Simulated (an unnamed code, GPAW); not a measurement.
# A 6-layer slab of Ag(111): converging a work function

Aim: the settings at which the work function of a 6-layer slab of Ag(111) stops moving.

Calculated with GPAW 26.7.0 and the unnamed code; unnamed-code plane waves; slab in vacuum with a dipole correction, relaxation, in the first sound run; inputs show where later runs differ.

## Step 1: The starting structure

The cell holds 6 atoms: 6 Ag. Cell: a = 2.892 Å, b = 2.892 Å, c = 25.807 Å, α = 90.0°, β = 90.0°, γ = 60.0°. Vacuum lies along c.

## Step 2: Relaxation

Forces are removed first; all later runs use this geometry. The lowest 3 atoms are held at bulk positions and keep their forces.

input.yaml

```yaml
crystal:
  lattice:
    - [2.8920667351, 0.0, 0.0]
    - [1.4460333675, 2.504603262, 0.0]
    - [0.0, 0.0, 25.8068130049]
  atoms:
    - { symbol: Ag, position: [0.3333333333, 0.3333333333, 0.2712462015] }
    - { symbol: Ag, position: [0.6666666667, 0.6666666667, 0.3627477209] }
    - { symbol: Ag, position: [0.0, 0.0, 0.4542492403] }
    - { symbol: Ag, position: [0.3333333333, 0.3333333333, 0.5457507597] }
    - { symbol: Ag, position: [0.6666666667, 0.6666666667, 0.6372522791] }
    - { symbol: Ag, position: [0.0, 0.0, 0.7287537985] }
kpoints:
  mp_grid: { grid: [12, 12, 1] }
hamiltonian:
  xc: pbe
scf:
  occupations: { method: fermi_dirac, width: 0.1 }
efield:
  axis: 3
  dipole_correction: true
  ramp_width: 0.05
relax:
  f_tol: 0.02
  max_steps: 60
  constraints: [{ sites: [0, 1, 2] }]
output:
  write_potential: true
  write_density: true
  volumetric_format: npy
```

Run with:

```bash
> dft run input.yaml --threads 4 --pin off --max-ram 8192MiB --backend cpu --events-out ev --progress --plain --runs-dir out
```

Numbers of over 12 decimals in the logs are rounded to 6 here.

Log:

```text
Engine: dft, aarch64-unknown-linux-gnu
Pseudopotentials: kind: paw
Pseudopotential: Ag, paw, valence charge 19, recommended cutoff 420 eV (normal), Ag.paw
Functional definition: PBE
  parameter kappa = 0.804
  parameter beta = 0.066725
  exchange = pbe_x(kappa = kappa, mu = beta*pi^2/3)
  correlation = pbe_c(beta = beta)
Crystal: 6 atoms, lattice volume = 186.931 Å³
Basis set: ecut = 420 eV, 3639 PW (Γ), exchange–correlation on 40×40×360 points (8 copies of the dense FFT grid, shifted against one another)
Bands: 69, of which v1, the nominal top of the filled ones, is band 57 counted from 1 (56 counted from 0)
Symmetry: 6 space group operations
k-points: 19 of 144 (time reversal used)
Non-local potential: Ag, projectors of the file, l = 0: 3, l = 1: 2, l = 2: 2, l = 3: 1
PAW form: soft (Blöchl's): semilocal exchange-correlation on the pseudo side does not see the compensation charge
PAW one-centre angular grid: Ag, 590 points (default); XC on 64 Gauss nodes
Initial density: superposition of atomic densities (neutral atoms: chi_scale 0, normalization atom), corrected by the library's trained network
Initial wavefunctions: pseudopotential atomic-orbital guess
Functional: x = pbe(κ = 0.804, μ = 0.219515), c = pbe(β = 0.066725)
SCF iter   1: F=—  HF=-45542.613530 eV  |F-HF|=—  |Δ(HF+E_count)|=         —  Δρ=1.25e-3  dr2=3.65e-2  ethr=1.77e-3  p=-0.000 e·Å  D=-1.26e-14 V/Å  ΔV_dip=0.00 eV  dr2_dipole=1.59e-8  V_vac-E_F(+/−)=4.38/4.38 eV  ⟨swp⟩=6.8  Hψ=5135  notcnv=0  defer=28
efield: sawtooth ramp at fractional position 0.9750 (placed from the atoms, in the widest stretch of the axis that holds none; the zero of the levels goes with the place), width 0.0500; the density the first Hamiltonian is built on has a dipole p = -0.000 e·Å; the dipole correction subtracts the counter field D = -1.26e-14 V/Å, which shifts the + side's vacuum level by +0.00 eV against the − side's; the planar-averaged density in the ramp window peaks in size at 6.0e-5 e/Å³
preconditioner: auto → LDOS  [metal: Δε(μ)=0.152 eV  Ē_g=9.916 eV  σ=0.100 eV  W_gap=0.36  n_scr=26 (ndim 8)  ℏωp=22.1 eV  f_vac=0.423  D(μ)=1.85/eV (n_scr^D=10)  β→1.0]
SCF iter   2: F=—  HF=-45542.617397 eV  |F-HF|=—  |Δ(HF+E_count)|=   3.87e-3  Δρ=8.30e-4  dr2=3.39e-3  ethr=3.20e-5  p=0.000 e·Å  D=1.03e-5 V/Å  ΔV_dip=-0.00 eV  dr2_dipole=1.58e-8  V_vac-E_F(+/−)=4.40/4.40 eV  ⟨swp⟩=2.4  Hψ=2512  notcnv=0  defer=43
SCF iter   3: F=—  HF=-45542.617252 eV  |F-HF|=—  |Δ(HF+E_count)|=   1.45e-4  Δρ=6.26e-4  dr2=1.54e-3  ethr=2.97e-6  p=0.000 e·Å  D=2.73e-6 V/Å  ΔV_dip=-0.00 eV  dr2_dipole=1.99e-8  V_vac-E_F(+/−)=4.42/4.42 eV  ⟨swp⟩=2.2  Hψ=2050  notcnv=0  defer=43
SCF iter   4: F=—  HF=-45542.616988 eV  |F-HF|=—  |Δ(HF+E_count)|=   2.64e-4  Δρ=1.43e-4  dr2=1.25e-4  ethr=1.35e-6  p=0.000 e·Å  D=3.70e-6 V/Å  ΔV_dip=-0.00 eV  dr2_dipole=6.50e-9  V_vac-E_F(+/−)=4.41/4.41 eV  ⟨swp⟩=2.0  Hψ=1835  notcnv=0  defer=43
iter 5 did not close the SCF: its close was put off for the readings that it lacked (scf_convergence_deferred on its scf_iter line)
SCF iter   5: F=-45542.616969 eV  HF=-45542.616973 eV  |F-HF|=4.42e-6  |Δ(HF+E_count)|=   1.49e-5  Δρ=4.56e-5  dr2=5.19e-6  ethr=1.10e-7  p=0.000 e·Å  D=6.46e-7 V/Å  ΔV_dip=-0.00 eV  dr2_dipole=5.22e-10  V_vac-E_F(+/−)=4.41/4.41 eV  ⟨swp⟩=2.2  Hψ=1894  notcnv=0  defer=43
SCF iter   6: F=-45542.616972 eV  HF=-45542.616972 eV  |F-HF|=4.32e-8  |Δ(HF+E_count)|=   8.05e-7  Δρ=7.20e-6  dr2=1.24e-7  ethr=4.55e-9  p=0.000 e·Å  D=8.58e-7 V/Å  ΔV_dip=-0.00 eV  dr2_dipole=1.76e-10  V_vac-E_F(+/−)=4.41/4.41 eV  ⟨swp⟩=8.6  Hψ=9935  notcnv=0
SCF 1 converged in 6 iterations: F = -45542.616972 eV  dr2 = 1.24e-7
  greatest PAW one-centre occupation: 1.000 electrons in one spin orbital (limit 2), on the Ag atom at site 3 (counted from 0), in its partial waves of l = 0
relax step   1: F+E_penalty+E_count = -45542.61697225 eV  Δ(F+E_penalty+E_count) = +0.000e0 eV  max|allowed force component| = 1.363e-1 eV/Å  Δτ_max = 0.0000 Å  (6 SCF iters, dr2 threshold 1.00e-5 eV, accepted)
Initial density: handed on by an earlier stage of this run
Initial wavefunctions: those handed on with the density
iter 1 solved again at ethr=3.99e-5 eV; its pass at ethr=3.10e-3 eV (dr2=4.55e-2 eV) is discarded
SCF iter   1: F=—  HF=-45542.636665 eV  |F-HF|=—  |Δ(HF+E_count)|=         —  Δρ=4.65e-3  dr2=3.94e-2  ethr=3.99e-5  p=0.000 e·Å  D=5.76e-7 V/Å  ΔV_dip=-0.00 eV  dr2_dipole=1.20e-6  V_vac-E_F(+/−)=4.42/4.42 eV  ⟨swp⟩=1.9  Hψ=5147  notcnv=0  defer=72
efield: sawtooth ramp at fractional position 0.9750 (handed on by an earlier solve), width 0.0500; the density the first Hamiltonian is built on has a dipole p = 0.000 e·Å; the dipole correction subtracts the counter field D = 5.76e-7 V/Å, which shifts the + side's vacuum level by -0.00 eV against the − side's; the planar-averaged density in the ramp window peaks in size at 6.6e-6 e/Å³
preconditioner: auto → LDOS  [metal: Δε(μ)=0.074 eV  Ē_g=9.802 eV  σ=0.100 eV  W_gap=0.18  n_scr=26 (ndim 8)  ℏωp=22.1 eV  f_vac=0.417  D(μ)=2.13/eV (n_scr^D=10)  β→1.0]
SCF iter   2: F=—  HF=-45542.633713 eV  |F-HF|=—  |Δ(HF+E_count)|=   2.95e-3  Δρ=3.74e-3  dr2=6.12e-2  ethr=3.46e-5  p=0.002 e·Å  D=2.14e-3 V/Å  ΔV_dip=-0.06 eV  dr2_dipole=1.73e-2  V_vac-E_F(+/−)=4.35/4.40 eV  ⟨swp⟩=2.0  Hψ=2324  notcnv=0  defer=72
SCF iter   3: F=—  HF=-45542.623478 eV  |F-HF|=—  |Δ(HF+E_count)|=   1.02e-2  Δρ=5.76e-4  dr2=2.55e-3  ethr=3.46e-5  p=-0.001 e·Å  D=-8.95e-4 V/Å  ΔV_dip=0.02 eV  dr2_dipole=1.02e-3  V_vac-E_F(+/−)=4.42/4.40 eV  ⟨swp⟩=2.1  Hψ=2003  notcnv=0  defer=72
SCF iter   4: F=—  HF=-45542.623604 eV  |F-HF|=—  |Δ(HF+E_count)|=   1.26e-4  Δρ=6.67e-4  dr2=1.01e-3  ethr=2.23e-6  p=-0.001 e·Å  D=-9.79e-4 V/Å  ΔV_dip=0.03 eV  dr2_dipole=5.01e-5  V_vac-E_F(+/−)=4.43/4.40 eV  ⟨swp⟩=2.0  Hψ=2185  notcnv=0  defer=72
SCF iter   5: F=—  HF=-45542.623407 eV  |F-HF|=—  |Δ(HF+E_count)|=   1.97e-4  Δρ=7.31e-5  dr2=1.81e-5  ethr=8.84e-7  p=-0.002 e·Å  D=-1.53e-3 V/Å  ΔV_dip=0.04 eV  dr2_dipole=2.60e-6  V_vac-E_F(+/−)=4.44/4.40 eV  ⟨swp⟩=2.1  Hψ=2293  notcnv=0  defer=74
SCF iter   6: F=-45542.623406 eV  HF=-45542.623406 eV  |F-HF|=3.00e-7  |Δ(HF+E_count)|=   5.17e-7  Δρ=2.31e-5  dr2=9.22e-7  ethr=1.02e-9  p=-0.002 e·Å  D=-1.51e-3 V/Å  ΔV_dip=0.04 eV  dr2_dipole=1.25e-8  V_vac-E_F(+/−)=4.44/4.40 eV  ⟨swp⟩=9.2  Hψ=10264  notcnv=0
SCF 2 converged in 6 iterations: F = -45542.623406 eV  dr2 = 9.22e-7
  greatest PAW one-centre occupation: 1.000 electrons in one spin orbital (limit 2), on the Ag atom at site 2 (counted from 0), in its partial waves of l = 0
relax step   2: F+E_penalty+E_count = -45542.62340617 eV  Δ(F+E_penalty+E_count) = -6.434e-3 eV  max|allowed force component| = 4.792e-2 eV/Å  Δτ_max = 0.1875 Å  (6 SCF iters, dr2 threshold 1.16e-6 eV, accepted)
SCF iter   1: F=—  HF=-45542.626630 eV  |F-HF|=—  |Δ(HF+E_count)|=         —  Δρ=1.56e-3  dr2=5.64e-3  ethr=3.77e-5  p=-0.002 e·Å  D=-1.51e-3 V/Å  ΔV_dip=0.04 eV  dr2_dipole=8.58e-4  V_vac-E_F(+/−)=4.44/4.40 eV  ⟨swp⟩=4.6  Hψ=3098  notcnv=0  defer=76
efield: sawtooth ramp at fractional position 0.9750 (handed on by an earlier solve), width 0.0500; the density the first Hamiltonian is built on has a dipole p = -0.002 e·Å; the dipole correction subtracts the counter field D = -1.51e-3 V/Å, which shifts the + side's vacuum level by +0.04 eV against the − side's; the planar-averaged density in the ramp window peaks in size at 5.1e-6 e/Å³
preconditioner: auto → LDOS  [metal: Δε(μ)=0.095 eV  Ē_g=9.825 eV  σ=0.100 eV  W_gap=0.23  n_scr=26 (ndim 8)  ℏωp=22.1 eV  f_vac=0.418  D(μ)=2.04/eV (n_scr^D=10)  β→1.0]
SCF iter   2: F=—  HF=-45542.626337 eV  |F-HF|=—  |Δ(HF+E_count)|=   2.93e-4  Δρ=1.37e-3  dr2=6.55e-3  ethr=4.95e-6  p=-0.002 e·Å  D=-2.28e-3 V/Å  ΔV_dip=0.06 eV  dr2_dipole=3.30e-4  V_vac-E_F(+/−)=4.47/4.41 eV  ⟨swp⟩=2.2  Hψ=2466  notcnv=0  defer=74
SCF iter   3: F=—  HF=-45542.625069 eV  |F-HF|=—  |Δ(HF+E_count)|=   1.27e-3  Δρ=2.61e-4  dr2=2.06e-4  ethr=4.95e-6  p=-0.001 e·Å  D=-9.89e-4 V/Å  ΔV_dip=0.03 eV  dr2_dipole=2.87e-5  V_vac-E_F(+/−)=4.43/4.40 eV  ⟨swp⟩=2.0  Hψ=2023  notcnv=0  defer=74
SCF iter   4: F=—  HF=-45542.625059 eV  |F-HF|=—  |Δ(HF+E_count)|=   1.03e-5  Δρ=1.82e-4  dr2=7.62e-5  ethr=1.81e-7  p=-0.001 e·Å  D=-1.18e-3 V/Å  ΔV_dip=0.03 eV  dr2_dipole=5.82e-8  V_vac-E_F(+/−)=4.43/4.40 eV  ⟨swp⟩=2.7  Hψ=2346  notcnv=0  defer=74
SCF iter   5: F=—  HF=-45542.625064 eV  |F-HF|=—  |Δ(HF+E_count)|=   5.63e-6  Δρ=4.02e-5  dr2=1.10e-5  ethr=6.69e-8  p=-0.001 e·Å  D=-1.11e-3 V/Å  ΔV_dip=0.03 eV  dr2_dipole=1.19e-6  V_vac-E_F(+/−)=4.43/4.40 eV  ⟨swp⟩=2.1  Hψ=2214  notcnv=0  defer=74
SCF iter   6: F=—  HF=-45542.625064 eV  |F-HF|=—  |Δ(HF+E_count)|=   7.60e-7  Δρ=1.53e-5  dr2=1.17e-6  ethr=9.67e-9  p=-0.001 e·Å  D=-1.06e-3 V/Å  ΔV_dip=0.03 eV  dr2_dipole=3.27e-7  V_vac-E_F(+/−)=4.43/4.40 eV  ⟨swp⟩=1.9  Hψ=1642  notcnv=0  defer=74
SCF iter   7: F=—  HF=-45542.625064 eV  |F-HF|=—  |Δ(HF+E_count)|=   6.59e-8  Δρ=3.93e-6  dr2=1.50e-7  ethr=1.03e-9  p=-0.001 e·Å  D=-1.05e-3 V/Å  ΔV_dip=0.03 eV  dr2_dipole=1.01e-7  V_vac-E_F(+/−)=4.43/4.40 eV  ⟨swp⟩=2.2  Hψ=1805  notcnv=0  defer=74
SCF iter   8: F=-45542.625064 eV  HF=-45542.625064 eV  |F-HF|=3.67e-9  |Δ(HF+E_count)|=   1.59e-8  Δρ=1.21e-6  dr2=4.61e-9  ethr=8.77e-11  p=-0.001 e·Å  D=-1.04e-3 V/Å  ΔV_dip=0.03 eV  dr2_dipole=2.40e-10  V_vac-E_F(+/−)=4.43/4.40 eV  ⟨swp⟩=8.8  Hψ=7948  notcnv=0
SCF 3 converged in 8 iterations: F = -45542.625064 eV  dr2 = 4.61e-9
relax step   3: F+E_penalty+E_count = -45542.62506355 eV  Δ(F+E_penalty+E_count) = -1.657e-3 eV  max|allowed force component| = 3.283e-3 eV/Å  Δτ_max = 0.0607 Å  (8 SCF iters, accepted)
NSCF: frozen V_eff on 19 k-points
the band table was solved once a step of the walk had ended and its energy, with any forces and stress, was formed, with the checks that follow a solve (6427 applications of the Hamiltonian). They found nothing against the state; the energy, forces and stress were not computed again (output.eigenvalues in the input reference)
WARN: The output density's exchange-correlation potential varies sharply where the density is thin. Do not read a vacuum level from v_tot or v_xc, or from such a field of the output density. On a cell that repeats whose density bears no net charge and no dipole along the vacuum's axis use v_es (v_loc + v_h of the components); under efield.dipole_correction with no amplitude use v_es + v_field, which holds any externa [...]
SCF converged after 8 iterations
Free energy (F): -45542.625064 eV
Harris-Foulkes:  -45542.625064 eV  (|F-HF|=3.67e-9)
Internal energy: -45542.558538 eV  (E = F + TS)
E sigma→0 (E₀):  -45542.591801 eV
Entropy (-TS):   -0.066525 eV (-11.088 meV/atom)
Fermi energy:    7.544766 eV
Dipole field:    D = -0.001065 V/Å  (p = -0.001100 e·Å, saw-weighted, corrected)
Work function:   Φ+ = 4.4307 eV   Φ− = 4.4033 eV
Levels:          The Fermi level and band energies are counted from a zero that moves with the ramp; work functions are not
--- Per-component energies (eV) ---
  E_band       = -2514.516399
  E_kinetic    = 3163.914834
  E_local      = -155266.294000  (includes V_loc(G=0)·N_el)
  E_nonlocal   = 480.586023
  E_hartree    = 76492.915816
  E_xc         = -1108.243966
  E_vxc        = -1407.971358  (∫ρ·V_xc dr)
  E_paw        = -23412.883207  (= ΣΔE_a)
  E_vpaw       = -2470.587218  (= ΣTr[D̂ρ^β])
  E_aug_tail   = 0.001962  (compensation charges beyond the density's cutoff)
  E_efield     = 0.000001  (sawtooth field / dipole correction)
  E_vefield    = 0.004977  (∫n·V_field dr)
  E_ewald      = 54107.443999
  E_smearing   = -0.066525  (= −TS)
  E_closure    = 0.000000  (closes the sum)
  Σ components = -45542.625064   (vs F -45542.625064, Δ=0.00e0)
--- Forces (eV/Å), atoms counted from 1 ---
  atom   1  Ag    -0.00000000     0.00000000    -0.13274875
  atom   2  Ag     0.00000000     0.00000000     0.01808869
  atom   3  Ag     0.00000000    -0.00000000     0.11395382
  atom   4  Ag    -0.00000000    -0.00000000    -0.00158942
  atom   5  Ag    -0.00000000    -0.00000000     0.00328288
  atom   6  Ag    -0.00000000    -0.00000000    -0.00098484
  max |Σ_I F_I| component: 2.38e-6 eV/Å
--- Band table (eV; the first three rows and the last of 19) ---
  k-point 0: bands = [... 53 lower, 4.1713, 4.3856, 4.3856, 4.5230, 4.5230, 5.1629, 6.9334, 7.5782, ... 8 higher]
  k-point 1: bands = [... 53 lower, 4.1727, 4.2449, 4.3894, 4.5303, 4.5701, 5.6306, 7.2456, 7.9997, ... 8 higher]
  k-point 2: bands = [... 53 lower, 4.1717, 4.2913, 4.3968, 4.5481, 5.1058, 6.3832, 7.9904, 9.0220, ... 8 higher]
  k-point 18: bands = [... 53 lower, 4.4810, 10.8481, 10.8558, 10.8663, 11.2563, 11.2761, 11.5061, 11.8613, ... 8 higher]
--- Relaxed structure (3 steps of the walk, 3 accepted, 0 SCFs on fresh bases) ---
  F+E_penalty+E_count = -45542.62506355 eV   max|allowed force component| = 3.283e-3 eV/Å
  atoms:
    - { symbol: Ag, position: [0.333333, 0.333333, 0.2712462015] }
    - { symbol: Ag, position: [0.666667, 0.666667, 0.362748] }
    - { symbol: Ag, position: [0.0, 0.0, 0.454249] }
    - { symbol: Ag, position: [0.333333, 0.333333, 0.547341] }
    - { symbol: Ag, position: [0.666667, 0.666667, 0.640276] }
    - { symbol: Ag, position: [4.182399745522654e-18, -1.8737923578280335e-18, 0.733668] }
```

Wall time 13 s (4 threads of Arm Neoverse V2, shared host); peak memory 0.53 GiB; 53 s of CPU time.

The steps of the relaxation:

| step | energy less that of the first step (eV) | largest force component (eV/Å) |
| --- | --- | --- |
| 1 | 0.0000 | 0.1363 |
| 2 | -0.0064 | 0.0479 |
| 3 | -0.0081 | 0.0033 |

Forces are held to the 6 operations that the run works with; a distortion that breaks them can't arise in this run.

The atoms that moved most (Å):

```csv
atom,dx,dy,dz,length
Ag6,0.000,0.000,0.127,0.127
Ag5,0.000,0.000,0.078,0.078
Ag4,0.000,0.000,0.041,0.041
```

The relaxed structure:

```cif
data_structure
_symmetry_space_group_name_H-M 'P 1'
_symmetry_Int_Tables_number 1
_cell_length_a 2.8921
_cell_length_b 2.8921
_cell_length_c 25.8068
_cell_angle_alpha 90.000
_cell_angle_beta 90.000
_cell_angle_gamma 60.000
_cell_volume 186.93
loop_
_atom_site_label
_atom_site_type_symbol
_atom_site_fract_x
_atom_site_fract_y
_atom_site_fract_z
_atom_site_occupancy
Ag1 Ag 0.33333 0.33333 0.27125 1
Ag2 Ag 0.66667 0.66667 0.36275 1
Ag3 Ag 0.00000 0.00000 0.45425 1
Ag4 Ag 0.33333 0.33333 0.54734 1
Ag5 Ag 0.66667 0.66667 0.64028 1
Ag6 Ag 0.00000 0.00000 0.73367 1
```

Numbers from this step:

```yaml
free_energy: -45542.6251 eV
smearing_term_ts: 0.06653 eV
symmetry_operations: 6
upper_work_function: 4.431 eV
lower_work_function: 4.403 eV
dipole_along_the_normal: -0.001100 e·Å
dipole_field: -0.001065 V/Å
vacuum_level_above: 11.98 eV
vacuum_level_below: 11.95 eV
```

The electrostatic potential energy of an electron (with the applied field's), less the Fermi level, planar mean oscillates, so the rows of the table below give means over windows of 2.44 Å about each position, cut where the curve ends. Its maxima inside the range that stand out by 2 % of the span (Å: eV): 8.2: 0.717, 10.6: 0.668, 12.9: 0.984, 15.3: 0.950, 17.8: 0.954. Its minima: 7.0: -12.5, 9.3: -12.6, 11.8: -12.6, 14.2: -12.5, 16.5: -12.6, 18.9: -12.5.

Table of electrostatic potential energy of an electron (with the applied field's), less the Fermi level, planar mean by z; means over each step:

| z (Å) | electrostatic potential energy of an electron (with the applied field's), less the Fermi level, planar mean (eV) |
| --- | --- |
| 1.22 | 4.41 |
| 3.66 | 4.37 |
| 6.10 | -2.93 |
| 8.54 | -6.18 |
| 10.98 | -6.12 |
| 13.42 | -5.88 |
| 15.86 | -5.92 |
| 18.30 | -5.80 |
| 20.74 | 2.69 |
| 23.18 | 4.43 |
| 25.62 | 4.43 |

Table of valence density, planar mean by z:

z (Å), valence density, planar mean (e/Å³) and a bar:
```
      3.5       0.00 
      4.0       0.00 
      4.5       0.00 
      5.0       0.01 
      5.5       0.04 
      6.0       0.16 ##
      6.5       1.12 #############
      7.0       2.59 ##############################
      7.5       1.14 #############
      8.0       0.23 ###
      8.5       0.31 ####
      9.0       1.67 ###################
      9.5       2.43 ############################
     10.0       0.69 ########
     10.5       0.20 ##
     11.0       0.51 ######
     11.5       2.19 #########################
     12.0       1.99 #######################
     12.5       0.41 #####
     13.0       0.19 ##
     13.5       0.72 ########
     14.0       2.45 ############################
     14.5       1.62 ###################
     15.0       0.30 ###
     15.5       0.21 ##
     16.0       1.05 ############
     16.5       2.60 ##############################
     17.0       1.22 ##############
     17.5       0.22 ###
     18.0       0.26 ###
     18.5       1.38 ################
     19.0       2.54 #############################
     19.5       0.88 ##########
     20.0       0.13 ##
     20.5       0.03 
     21.0       0.01 
     21.5       0.00 
     22.0       0.00 
     22.5       0.00
```

The relaxation lowered the energy of the cell by 0.00809 eV.

[end of part 1 of 3]

[Logs are printed without paths, hosts, clocks, repeated set-up lines and the standing remarks that a program may print on its own settings, such as how far it seeks lower states.]

[Hosts, paths, dates, database ids (printed as entryN), source tags and the programs' standing remarks are cut or masked in the printed files.]
